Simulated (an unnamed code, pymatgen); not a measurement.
# What cell gives these lines?

The list is the powder pattern of one crystalline phase, taken with neutrons of λ = 2.41 Å (absorption by Ir left out). It contains Ir, Sr and S. Its calculated density is 5.02 g/cm³.

Calculated pattern (pymatgen): kinematic powder neutron diffraction, constant wavelength, bound coherent scattering lengths of natural elements, Lorentz factor 1/(sin² θ cos θ), nuclear scattering alone, no thermal factor. Listed are lines of intensity 1 or more between 10° and 90°.

```csv
2θ (°),d (Å),I
18.246,7.6001,38.2
31.476,4.4426,11.8
41.209,3.4241,95.6
43.041,3.2848,86.0
56.550,2.5438,43.7
56.803,2.5334,43.1
58.011,2.4851,20.2
62.502,2.3227,100.0
65.704,2.2213,15.3
71.664,2.0584,6.0
73.837,2.0061,47.9
77.641,1.9222,72.4
78.721,1.9000,14.3
89.259,1.7153,49.2
89.471,1.7121,97.6
```

**Task.** Index the lines, give the cell and say what the absences tell of the space group.

A cell with tetragonal axes accounts for every line: 1/d² = (h² + k²)/a² + l²/c². Least squares over the listed lines gives 1/a² = 0.046338 and 1/c² = 0.004328 Å⁻².

```
2θ (°)  1/d² obs  hkl  1/d² calc
18.246   0.01731  002    0.01731
31.476   0.05067  101    0.05067
41.209   0.08529  103    0.08529
43.041   0.09268  110    0.09268
56.550   0.15454  105    0.15454
56.803   0.15581  006    0.15581
58.011   0.16193  114    0.16193
62.502   0.18536  200    0.18535
65.704   0.20266  202    0.20267
71.664   0.23602  211    0.23602
73.837   0.24849  116    0.24849
77.641   0.27064  213    0.27064
78.721   0.27700  008    0.27700
89.259   0.33989  215    0.33989
89.471   0.34117  206    0.34117
```

Cell: a = 4.6455 Å, c = 15.2003 Å; volume 328.0 Å³.

All indices obey h+k+l=2n, so the lattice is body-centred (I). The space group sets no further condition on zones or rows. Absences alone leave I4, I-4, I4/m, I422, I4mm, I-4m2, I-42m and I4/mmm; intensities must choose among them.

The cell's mass is ρV/1.6605 = 991 u, which 2 × Sr2IrS4 (495.72 u each) matches.

The pattern was computed from this structure, Sr2IrS4, I4/mmm (no. 139):

```csv
site,atom,x,y,z
2a,Ir,0,0,0
4e,Sr,0,0,0.3561
4e,S,0,0,0.1635
4c,S,0,1/2,0
```

A made-up structure: cell and coordinates come from a PBE relaxation of a made-up starting structure.

Run times and hardware (Sr2IrS4), all on 4 threads of Arm Neoverse V2, shared host:

| program | run | level | atoms | k-mesh | cutoff | wall time |
| --- | --- | --- | --- | --- | --- | --- |
| pymatgen | neutron powder pattern | – | – | – | – | 1 s |
| unnamed code | cell relaxation | PBE | 7 | 8×8×8 | 420 eV | 25 s |

[Logs are printed without paths, hosts, clocks, repeated set-up lines and the standing remarks that a program may print on its own settings, such as how far it seeks lower states.]

[A formula made up here can match a known compound.]
